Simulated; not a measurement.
# Slab bands of 1 layer of Bi on Ag(111)

Aim: the slab bands of 1 layer of Bi on Ag(111), with their weight on the outer layers.

Calculated with an electronic-structure code; plane-wave DFT, PBE, built-in PAW, in the first sound run; inputs show where later runs differ.

### 1. The starting structure

The cell holds 9 atoms: 8 Ag and 1 Bi. Cell: a = 2.892 Å, b = 2.892 Å, c = 36.891 Å, α = 90.0°, β = 90.0°, γ = 60.0°. Vacuum lies along c.

### 2. Relaxing the slab

The structure is relaxed first, because levels and dipoles at a surface follow the positions of the outer atoms.

The input, input.yaml:

```yaml
crystal:
  lattice:
    - [2.8920667351, 0.0, 0.0]
    - [1.4460333675, 2.504603262, 0.0]
    - [0.0, 0.0, 36.8909008079]
  atoms:
    - { symbol: Ag, position: [0.3333333333, 0.3333333333, 0.2439625979] }
    - { symbol: Ag, position: [0.6666666667, 0.6666666667, 0.3079719484] }
    - { symbol: Ag, position: [0.0, 0.0, 0.371981299] }
    - { symbol: Ag, position: [0.3333333333, 0.3333333333, 0.4359906495] }
    - { symbol: Ag, position: [0.6666666667, 0.6666666667, 0.5] }
    - { symbol: Ag, position: [0.0, 0.0, 0.5640093505] }
    - { symbol: Ag, position: [0.3333333333, 0.3333333333, 0.628018701] }
    - { symbol: Ag, position: [0.6666666667, 0.6666666667, 0.6920280516] }
    - { symbol: Bi, position: [0.0, 0.0, 0.7560374021] }
kpoints:
  mp_grid: { grid: [18, 18, 1] }
hamiltonian:
  xc: pbe
scf:
  occupations: { method: fermi_dirac, width: 0.1 }
  convergence: { dr2_threshold: 1.0e-08 }
efield:
  axis: 3
  dipole_correction: true
  ramp_position: 0.97
  ramp_width: 0.06
relax:
  f_tol: 0.01
  max_steps: 60
  constraints: [{ sites: [2, 3, 4, 5] }]
output:
  write_potential: true
  write_density: true
  volumetric_format: npy
```

On the command line:

```sh
$ dft run input.yaml --threads 4 --pin off --max-ram 12288MiB --backend cpu --events-out ev --progress --plain --runs-dir out
```

Numbers of over 12 decimals in the logs are rounded to 6 here.

What it wrote:

```text
Engine: dft, aarch64-unknown-linux-gnu
Pseudopotentials: kind: paw
Pseudopotential: Ag, paw, valence charge 19, recommended cutoff 420 eV (normal), Ag.paw
Pseudopotential: Bi, paw, valence charge 15, recommended cutoff 420 eV (normal), Bi.paw
Functional definition: PBE
  parameter kappa = 0.804
  parameter beta = 0.066725
  exchange = pbe_x(kappa = kappa, mu = beta*pi^2/3)
  correlation = pbe_c(beta = beta)
Crystal: 9 atoms, lattice volume = 267.218 Å³
Basis set: ecut = 420 eV, 5211 PW (Γ), exchange–correlation on 40×40×500 points (8 copies of the dense FFT grid, shifted against one another)
Bands: 101, of which v1, the nominal top of the filled ones, is band 84 counted from 1 (83 counted from 0)
Symmetry: 6 space group operations
Space group: P3m1 (ITA 156), of the structure as read, at distance tolerance 6.4e-5 Å
k-points: 37 of 324 (time reversal used)
Non-local potential: Ag, projectors of the file, l = 0: 3, l = 1: 2, l = 2: 2, l = 3: 1
Non-local potential: Bi, projectors of the file, l = 0: 2, l = 1: 2, l = 2: 2, l = 3: 2
PAW form: soft (Blöchl's): semilocal exchange-correlation on the pseudo side does not see the compensation charge
PAW one-centre angular grid: Ag, 590 points (default); XC on 64 Gauss nodes
PAW one-centre angular grid: Bi, 590 points (default); XC on 64 Gauss nodes
Initial density: superposition of atomic densities (neutral atoms: chi_scale 0, normalization atom), corrected by the library's trained network
Initial wavefunctions: pseudopotential atomic-orbital guess
Functional: x = pbe(κ = 0.804, μ = 0.219515), c = pbe(β = 0.066725)
SCF iter   1: F=—  HF=-73118.824497 eV  |F-HF|=—  |Δ(HF+E_count)|=         —  Δρ=3.01e-3  dr2=2.70e0  ethr=1.77e-3  p=0.011 e·Å  D=7.56e-3 V/Å  ΔV_dip=-0.28 eV  dr2_dipole=2.50e0  V_vac-E_F(+/−)=3.98/4.27 eV  ⟨swp⟩=6.5  Hψ=14731  notcnv=0  defer=144
efield: sawtooth ramp at fractional position 0.9700 (set: `efield.ramp_position`, or a place that a band, a saddle search or an elastic batch's reference lends), width 0.0600; the density the first Hamiltonian is built on has a dipole p = 0.011 e·Å; the dipole correction subtracts the counter field D = 7.56e-3 V/Å, which shifts the + side's vacuum level by -0.28 eV against the − side's; the planar-averaged density in the ramp window peaks in size at 5.5e-5 e/Å³
preconditioner: auto → LDOS  [metal: Δε(μ)=0.030 eV  Ē_g=11.770 eV  σ=0.100 eV  W_gap=0.07  n_scr=46 (ndim 8)  ℏωp=23.1 eV  f_vac=0.399  D(μ)=2.69/eV (n_scr^D=14)  β→1.0]
SCF iter   2: F=—  HF=-73118.791688 eV  |F-HF|=—  |Δ(HF+E_count)|=   3.28e-2  Δρ=1.23e-3  dr2=3.23e-2  ethr=1.62e-3  p=0.045 e·Å  D=3.02e-2 V/Å  ΔV_dip=-1.11 eV  dr2_dipole=1.97e-2  V_vac-E_F(+/−)=3.34/4.45 eV  ⟨swp⟩=1.6  Hψ=4435  notcnv=0  defer=225
SCF iter   3: F=—  HF=-73118.791183 eV  |F-HF|=—  |Δ(HF+E_count)|=   5.06e-4  Δρ=6.59e-4  dr2=2.77e-3  ethr=1.93e-5  p=0.044 e·Å  D=3.00e-2 V/Å  ΔV_dip=-1.11 eV  dr2_dipole=8.67e-4  V_vac-E_F(+/−)=3.34/4.44 eV  ⟨swp⟩=2.1  Hψ=5306  notcnv=0  defer=249
SCF iter   4: F=—  HF=-73118.790859 eV  |F-HF|=—  |Δ(HF+E_count)|=   3.24e-4  Δρ=3.05e-4  dr2=3.34e-4  ethr=1.66e-6  p=0.044 e·Å  D=3.00e-2 V/Å  ΔV_dip=-1.11 eV  dr2_dipole=1.94e-5  V_vac-E_F(+/−)=3.34/4.44 eV  ⟨swp⟩=2.1  Hψ=5477  notcnv=0  defer=249
SCF iter   5: F=—  HF=-73118.790776 eV  |F-HF|=—  |Δ(HF+E_count)|=   8.26e-5  Δρ=3.67e-5  dr2=4.71e-6  ethr=2.00e-7  p=0.044 e·Å  D=3.01e-2 V/Å  ΔV_dip=-1.11 eV  dr2_dipole=1.05e-7  V_vac-E_F(+/−)=3.33/4.44 eV  ⟨swp⟩=3.1  Hψ=6681  notcnv=0  defer=249
SCF iter   6: F=—  HF=-73118.790583 eV  |F-HF|=—  |Δ(HF+E_count)|=   1.93e-4  Δρ=1.77e-5  dr2=1.05e-6  ethr=2.82e-9  p=0.044 e·Å  D=3.01e-2 V/Å  ΔV_dip=-1.11 eV  dr2_dipole=9.30e-8  V_vac-E_F(+/−)=3.33/4.44 eV  ⟨swp⟩=2.6  Hψ=7138  notcnv=0  defer=245
SCF iter   7: F=—  HF=-73118.790583 eV  |F-HF|=—  |Δ(HF+E_count)|=   2.12e-7  Δρ=3.93e-6  dr2=8.52e-8  ethr=6.31e-10  p=0.044 e·Å  D=3.00e-2 V/Å  ΔV_dip=-1.11 eV  dr2_dipole=3.74e-9  V_vac-E_F(+/−)=3.33/4.44 eV  ⟨swp⟩=2.1  Hψ=5255  notcnv=0  defer=245
SCF iter   8: F=—  HF=-73118.790583 eV  |F-HF|=—  |Δ(HF+E_count)|=   4.64e-8  Δρ=1.84e-6  dr2=1.22e-8  ethr=5.99e-12  p=0.044 e·Å  D=3.00e-2 V/Å  ΔV_dip=-1.11 eV  dr2_dipole=1.32e-10  V_vac-E_F(+/−)=3.33/4.44 eV  ⟨swp⟩=10.5  Hψ=27284  notcnv=0
SCF iter   9: F=-73118.790583 eV  HF=-73118.790583 eV  |F-HF|=2.65e-9  |Δ(HF+E_count)|=   2.53e-9  Δρ=5.31e-7  dr2=1.02e-9  ethr=5.99e-12  p=0.044 e·Å  D=3.00e-2 V/Å  ΔV_dip=-1.11 eV  dr2_dipole=6.43e-11  V_vac-E_F(+/−)=3.33/4.44 eV  ⟨swp⟩=9.1  Hψ=23513  notcnv=0
SCF 1 converged in 9 iterations: F = -73118.790583 eV  dr2 = 1.02e-9
  greatest PAW one-centre occupation: 1.000 electrons in one spin orbital (limit 2), on the Ag atom at site 5 (counted from 0), in its partial waves of l = 0
relax step   1: F+E_penalty+E_count = -73118.79058344 eV  Δ(F+E_penalty+E_count) = +0.000e0 eV  max|allowed force component| = 1.475e0 eV/Å  Δτ_max = 0.0000 Å  (9 SCF iters, accepted)
Initial density: handed on by an earlier stage of this run
Initial wavefunctions: those handed on with the density
iter 1 solved again at ethr=8.38e-5 eV; its pass at ethr=3.10e-3 eV (dr2=1.40e-1 eV) is discarded
SCF iter   1: F=—  HF=-73119.001458 eV  |F-HF|=—  |Δ(HF+E_count)|=         —  Δρ=3.50e-3  dr2=1.52e-1  ethr=8.38e-5  p=0.044 e·Å  D=3.00e-2 V/Å  ΔV_dip=-1.11 eV  dr2_dipole=1.12e-1  V_vac-E_F(+/−)=3.36/4.47 eV  ⟨swp⟩=1.9  Hψ=15261  notcnv=0  defer=216
efield: sawtooth ramp at fractional position 0.9700 (set: `efield.ramp_position`, or a place that a band, a saddle search or an elastic batch's reference lends), width 0.0600; the density the first Hamiltonian is built on has a dipole p = 0.044 e·Å; the dipole correction subtracts the counter field D = 3.00e-2 V/Å, which shifts the + side's vacuum level by -1.11 eV against the − side's; the planar-averaged density in the ramp window peaks in size at 1.8e-6 e/Å³
preconditioner: auto → LDOS  [metal: Δε(μ)=0.037 eV  Ē_g=11.663 eV  σ=0.100 eV  W_gap=0.09  n_scr=46 (ndim 8)  ℏωp=23.1 eV  f_vac=0.393  D(μ)=2.97/eV (n_scr^D=16)  β→1.0]
SCF iter   2: F=—  HF=-73118.998189 eV  |F-HF|=—  |Δ(HF+E_count)|=   3.27e-3  Δρ=2.48e-3  dr2=1.99e-2  ethr=8.38e-5  p=0.039 e·Å  D=2.62e-2 V/Å  ΔV_dip=-0.96 eV  dr2_dipole=4.42e-3  V_vac-E_F(+/−)=3.48/4.44 eV  ⟨swp⟩=2.1  Hψ=6402  notcnv=0  defer=216
SCF iter   3: F=—  HF=-73118.996920 eV  |F-HF|=—  |Δ(HF+E_count)|=   1.27e-3  Δρ=1.96e-3  dr2=8.51e-3  ethr=1.19e-5  p=0.039 e·Å  D=2.61e-2 V/Å  ΔV_dip=-0.96 eV  dr2_dipole=5.31e-5  V_vac-E_F(+/−)=3.49/4.46 eV  ⟨swp⟩=2.1  Hψ=6890  notcnv=0  defer=220
[...]
SCF iter   9: F=-73119.050717 eV  HF=-73119.050717 eV  |F-HF|=3.09e-9  |Δ(HF+E_count)|=   1.22e-9  Δρ=8.87e-7  dr2=2.14e-9  ethr=5.99e-12  p=0.037 e·Å  D=2.52e-2 V/Å  ΔV_dip=-0.93 eV  dr2_dipole=5.89e-10  V_vac-E_F(+/−)=3.53/4.46 eV  ⟨swp⟩=9.9  Hψ=25310  notcnv=0
SCF 3 converged in 9 iterations: F = -73119.050717 eV  dr2 = 2.14e-9
  greatest PAW one-centre occupation: 1.000 electrons in one spin orbital (limit 2), on the Ag atom at site 4 (counted from 0), in its partial waves of l = 0
relax step   3: F+E_penalty+E_count = -73119.05071700 eV  Δ(F+E_penalty+E_count) = -5.636e-2 eV  max|allowed force component| = 1.277e-1 eV/Å  Δτ_max = 0.1969 Å  (9 SCF iters, accepted)
[...]
relax step   4: F+E_penalty+E_count = -73119.06333328 eV  Δ(F+E_penalty+E_count) = -1.262e-2 eV  max|allowed force component| = 2.736e-2 eV/Å  Δτ_max = 0.1537 Å  (8 SCF iters, accepted)
SCF iter   1: F=—  HF=-73119.063894 eV  |F-HF|=—  |Δ(HF+E_count)|=         —  Δρ=3.37e-4  dr2=9.84e-4  ethr=5.12e-6  p=0.036 e·Å  D=2.45e-2 V/Å  ΔV_dip=-0.90 eV  dr2_dipole=7.54e-4  V_vac-E_F(+/−)=3.57/4.48 eV  ⟨swp⟩=4.8  Hψ=9921  notcnv=0  defer=262
efield: sawtooth ramp at fractional position 0.9700 (set: `efield.ramp_position`, or a place that a band, a saddle search or an elastic batch's reference lends), width 0.0600; the density the first Hamiltonian is built on has a dipole p = 0.036 e·Å; the dipole correction subtracts the counter field D = 2.45e-2 V/Å, which shifts the + side's vacuum level by -0.90 eV against the − side's; the planar-averaged density in the ramp window peaks in size at 4.0e-6 e/Å³
preconditioner: auto → LDOS  [metal: Δε(μ)=0.030 eV  Ē_g=11.592 eV  σ=0.100 eV  W_gap=0.07  n_scr=46 (ndim 8)  ℏωp=23.1 eV  f_vac=0.380  D(μ)=2.98/eV (n_scr^D=16)  β→1.0]
SCF iter   2: F=—  HF=-73119.063840 eV  |F-HF|=—  |Δ(HF+E_count)|=   5.40e-5  Δρ=2.45e-4  dr2=8.91e-4  ethr=5.89e-7  p=0.036 e·Å  D=2.42e-2 V/Å  ΔV_dip=-0.89 eV  dr2_dipole=5.84e-4  V_vac-E_F(+/−)=3.58/4.47 eV  ⟨swp⟩=2.2  Hψ=7108  notcnv=0  defer=262
SCF iter   3: F=—  HF=-73119.063786 eV  |F-HF|=—  |Δ(HF+E_count)|=   5.42e-5  Δρ=7.86e-5  dr2=1.12e-4  ethr=5.33e-7  p=0.036 e·Å  D=2.42e-2 V/Å  ΔV_dip=-0.89 eV  dr2_dipole=9.88e-5  V_vac-E_F(+/−)=3.58/4.47 eV  ⟨swp⟩=2.0  Hψ=5561  notcnv=0  defer=262
SCF iter   4: F=—  HF=-73119.063785 eV  |F-HF|=—  |Δ(HF+E_count)|=   1.08e-6  Δρ=6.87e-5  dr2=1.53e-5  ethr=6.69e-8  p=0.036 e·Å  D=2.41e-2 V/Å  ΔV_dip=-0.89 eV  dr2_dipole=4.51e-6  V_vac-E_F(+/−)=3.58/4.47 eV  ⟨swp⟩=2.0  Hψ=6226  notcnv=0  defer=262
SCF iter   5: F=—  HF=-73119.063759 eV  |F-HF|=—  |Δ(HF+E_count)|=   2.58e-5  Δρ=1.31e-5  dr2=1.67e-6  ethr=9.16e-9  p=0.036 e·Å  D=2.41e-2 V/Å  ΔV_dip=-0.89 eV  dr2_dipole=1.17e-6  V_vac-E_F(+/−)=3.58/4.47 eV  ⟨swp⟩=2.0  Hψ=6247  notcnv=0  defer=262
SCF iter   6: F=—  HF=-73119.063661 eV  |F-HF|=—  |Δ(HF+E_count)|=   9.73e-5  Δρ=4.78e-6  dr2=1.96e-7  ethr=1.00e-9  p=0.036 e·Å  D=2.41e-2 V/Å  ΔV_dip=-0.89 eV  dr2_dipole=1.27e-7  V_vac-E_F(+/−)=3.58/4.47 eV  ⟨swp⟩=2.0  Hψ=4996  notcnv=0  defer=262
SCF iter   7: F=—  HF=-73119.063661 eV  |F-HF|=—  |Δ(HF+E_count)|=   6.07e-9  Δρ=1.05e-6  dr2=1.07e-8  ethr=1.18e-10  p=0.036 e·Å  D=2.41e-2 V/Å  ΔV_dip=-0.89 eV  dr2_dipole=5.48e-9  V_vac-E_F(+/−)=3.58/4.47 eV  ⟨swp⟩=2.0  Hψ=5955  notcnv=0  defer=262
SCF iter   8: F=-73119.063661 eV  HF=-73119.063661 eV  |F-HF|=2.21e-9  |Δ(HF+E_count)|=   7.90e-9  Δρ=5.77e-7  dr2=1.65e-9  ethr=5.99e-12  p=0.036 e·Å  D=2.41e-2 V/Å  ΔV_dip=-0.89 eV  dr2_dipole=9.21e-10  V_vac-E_F(+/−)=3.58/4.47 eV  ⟨swp⟩=9.2  Hψ=23694  notcnv=0
SCF 5 converged in 8 iterations: F = -73119.063661 eV  dr2 = 1.65e-9
relax step   5: F+E_penalty+E_count = -73119.06366148 eV  Δ(F+E_penalty+E_count) = -3.282e-4 eV  max|allowed force component| = 2.439e-3 eV/Å  Δτ_max = 0.0294 Å  (8 SCF iters, accepted)
NSCF: frozen V_eff on 37 k-points
the band table was solved once a step of the walk had ended and its energy, with any forces and stress, was formed, with the checks that follow a solve (18776 applications of the Hamiltonian). They found nothing against the state; the energy, forces and stress were not computed again (output.eigenvalues in the input reference)
WARN: The output density's exchange-correlation potential varies sharply where the density is thin. Do not read a vacuum level from v_tot or v_xc, or from such a field of the output density. On a cell that repeats whose density bears no net charge and no dipole along the vacuum's axis use v_es (v_loc + v_h of the components); under efield.dipole_correction with no amplitude use v_es + v_field, which holds any externa [...]
SCF converged after 8 iterations
Free energy (F): -73119.063661 eV
Harris-Foulkes:  -73119.063661 eV  (|F-HF|=2.21e-9)
Internal energy: -73118.966915 eV  (E = F + TS)
E sigma→0 (E₀):  -73119.015288 eV
Entropy (-TS):   -0.096746 eV (-10.750 meV/atom)
Fermi energy:    8.759258 eV
Dipole field:    D = 0.024085 V/Å  (p = 0.035568 e·Å, saw-weighted, corrected)
Work function:   Φ+ = 3.5836 eV   Φ− = 4.4721 eV
Levels:          The Fermi level and band energies are counted from a zero that moves with the ramp; work functions are not
--- Per-component energies (eV) ---
  E_band       = -3311.044064
  E_kinetic    = 4528.059579
  E_local      = -405833.972849  (includes V_loc(G=0)·N_el)
  E_nonlocal   = 1200.523634
  E_hartree    = 201199.216871
  E_xc         = -1633.113674
  E_vxc        = -2027.244470  (∫ρ·V_xc dr)
  E_paw        = -41879.107230  (= ΣΔE_a)
  E_vpaw       = -3577.553597  (= ΣTr[D̂ρ^β])
  E_aug_tail   = 0.002187  (compensation charges beyond the density's cutoff)
  E_efield     = 0.000428  (sawtooth field / dipole correction)
  E_vefield    = 0.693894  (∫n·V_field dr)
  E_ewald      = 169299.424138
  E_smearing   = -0.096746  (= −TS)
  E_closure    = -0.000000  (closes the sum)
  Σ components = -73119.063661   (vs F -73119.063661, Δ=0.00e0)
--- Forces (eV/Å), atoms counted from 1 ---
  atom   1  Ag     0.00000000     0.00000000    -0.00035957
  atom   2  Ag    -0.00000000     0.00000000     0.00045865
  atom   3  Ag    -0.00000000     0.00000000    -0.17398575
  atom   4  Ag    -0.00000000     0.00000000    -0.01194826
  atom   5  Ag     0.00000000    -0.00000000     0.01057403
  atom   6  Ag     0.00000000    -0.00000000     0.17496844
  atom   7  Ag     0.00000000     0.00000000    -0.00041569
  atom   8  Ag     0.00000000    -0.00000000     0.00243874
  atom   9  Bi     0.00000000    -0.00000000    -0.00172547
  max |Σ_I F_I| component: 5.13e-6 eV/Å
--- Band table (eV; the first three rows and the last of 37) ---
  k-point 0: bands = [... 80 lower, 5.6455, 5.6455, 5.7617, 5.7617, 5.9862, 7.2106, 8.5621, 9.6008, ... 13 higher]
  k-point 1: bands = [... 80 lower, 5.5512, 5.6479, 5.6655, 5.7654, 6.3266, 7.4440, 8.7395, 9.7093, ... 13 higher]
  k-point 2: bands = [... 80 lower, 5.5234, 5.6540, 5.7755, 6.0199, 6.8306, 7.9360, 9.1991, 10.0354, ... 13 higher]
  k-point 36: bands = [... 80 lower, 10.1511, 11.9863, 11.9929, 12.0310, 12.1979, 12.2144, 12.4560, 12.5140, ... 13 higher]
--- Relaxed structure (5 steps of the walk, 5 accepted, 0 SCFs on fresh bases) ---
  F+E_penalty+E_count = -73119.06366148 eV   max|allowed force component| = 2.439e-3 eV/Å
  atoms:
    - { symbol: Ag, position: [0.333333, 0.333333, 0.241189] }
    - { symbol: Ag, position: [0.666667, 0.666667, 0.306694] }
    - { symbol: Ag, position: [0.0, 0.0, 0.371981] }
    - { symbol: Ag, position: [0.333333, 0.333333, 0.435991] }
    - { symbol: Ag, position: [0.666667, 0.666667, 0.500000] }
    - { symbol: Ag, position: [0.0, 0.0, 0.564009] }
    - { symbol: Ag, position: [0.333333, 0.333333, 0.629635] }
    - { symbol: Ag, position: [0.666667, 0.666667, 0.695011] }
    - { symbol: Bi, position: [1.8960620189655572e-17, -2.3207974265201443e-17, 0.771621] }
```

The job ended after 2.5 min (4 threads of Arm Neoverse V1, shared host; peak memory 1.2 GiB).

The steps of the relaxation:

```csv
step,energy less that of the first step (eV),largest force component (eV/Å)
1,0.0000,1.4749
2,-0.2038,0.2809
3,-0.2601,0.1277
4,-0.2728,0.0274
5,-0.2731,0.0024
```

The run keeps the 6 symmetry operations that it works with, so distortions that break them were not tested.

The atoms that moved most (Å):

```csv
atom,dx,dy,dz,length
Bi9,0.000,0.000,0.575,0.575
Ag8,0.000,0.000,0.110,0.110
Ag1,0.000,0.000,-0.102,0.102
Ag7,0.000,0.000,0.060,0.060
Ag2,0.000,0.000,-0.047,0.047
```

This step gave:

| Property | Result |
| --- | --- |
| energy at zero smearing | -73119.0153 eV |
| work function, upper face | 3.584 eV |
| work function, lower face | 4.472 eV |
| dipole along the normal | 0.03557 e·Å |
| step between the vacuum levels | -0.8885 eV |

The relaxation took 5 steps and lowered the energy by 0.27 eV; the largest force on the free atoms ends at 0.0024 eV/Å.

The work function of the upper face is 3.58 eV.

(Part 1 of 3 ends here.)

[Logs are printed without paths, hosts, clocks, repeated set-up lines and the standing remarks that a program may print on its own settings, such as how far it seeks lower states.]

[Hosts, paths, dates, database ids (printed as entryN), source tags and the programs' standing remarks are cut or masked in the printed files.]

[Maps of the electrostatic potential energy from the program leave out the sawtooth potential of an applied field or a dipole correction, so their vacuum need not be flat; planar profiles and work functions include it.]
